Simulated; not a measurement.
# Calculated records

### CrGe2N4 bilayer (AB) in a perpendicular field

The cell holds 14 atoms: 8 N, 4 Ge and 2 Cr. Cell: a = 2.914 Å, b = 2.914 Å, c = 35.301 Å, α = 90.0°, β = 90.0°, γ = 120.0°. Regions: layer 1: CrGe2N4, 7 atoms (4 N, 2 Ge and 1 Cr); layer 2: CrGe2N4, 7 atoms (4 N, 2 Ge and 1 Cr). Vacuum lies along c.

```
method                                        : plane-wave DFT, PBEsol-D3(BJ), built-in PAW (and 2 further levels or steps)
program                                       : unnamed code
settings of one run                           : cutoff 420 eV, 18×18×1 k-mesh, Fermi-Dirac occupations, smearing width 0.02585 eV, 2 layers, stack CrGe2N4 bilayer (AB), PAW set soft 2
cost                                          : 11 runs, 21 min in all on 4 threads of Intel Xeon Platinum 8259CL at 2.50GHz (Skylake/Cascade Lake), shared host (the runs of this entry)
notes                                         : The program’s warnings: xc potential rough in thin density. Semilocal functionals give gaps that are too small, and excitons are not included. The first relaxation ran with spin and lost its moment, and the later runs have none; other magnetic states were not tried. Spin-orbit coupling is left out. The outer anions sit over the metal atoms, one of several polytypes of such layers and not the lowest for every compound.
gap without field                             : 0.0913 eV
ionisation energy, upper face                 : 5.80 eV
electron affinity, upper face                 : 5.70 eV
step between the vacuum levels                : -0.0390 eV
equivalent conductor thickness, atoms held    : 17.6 Å
equivalent conductor thickness, atoms relaxed : 18.1 Å
```

The induced dipole equals that of a perfect conductor 17.62 Å thick, while the outer atoms lie 17.30 Å apart; an out-of-plane ε follows only once a thickness t is chosen, by 1 − 1/ε = 17.62 Å / t. The two faces differ: the vacuum level above lies 0.04 eV lower than the one below.

[Logs are printed without paths, hosts, clocks, repeated set-up lines and the standing remarks that a program may print on its own settings, such as how far it seeks lower states.]

[Hosts, paths, dates, database ids (printed as entryN), source tags and the programs' standing remarks are cut or masked in the printed files.]

[Maps of the electrostatic potential energy from the program leave out the sawtooth potential of an applied field or a dipole correction, so their vacuum need not be flat; planar profiles and work functions include it.]
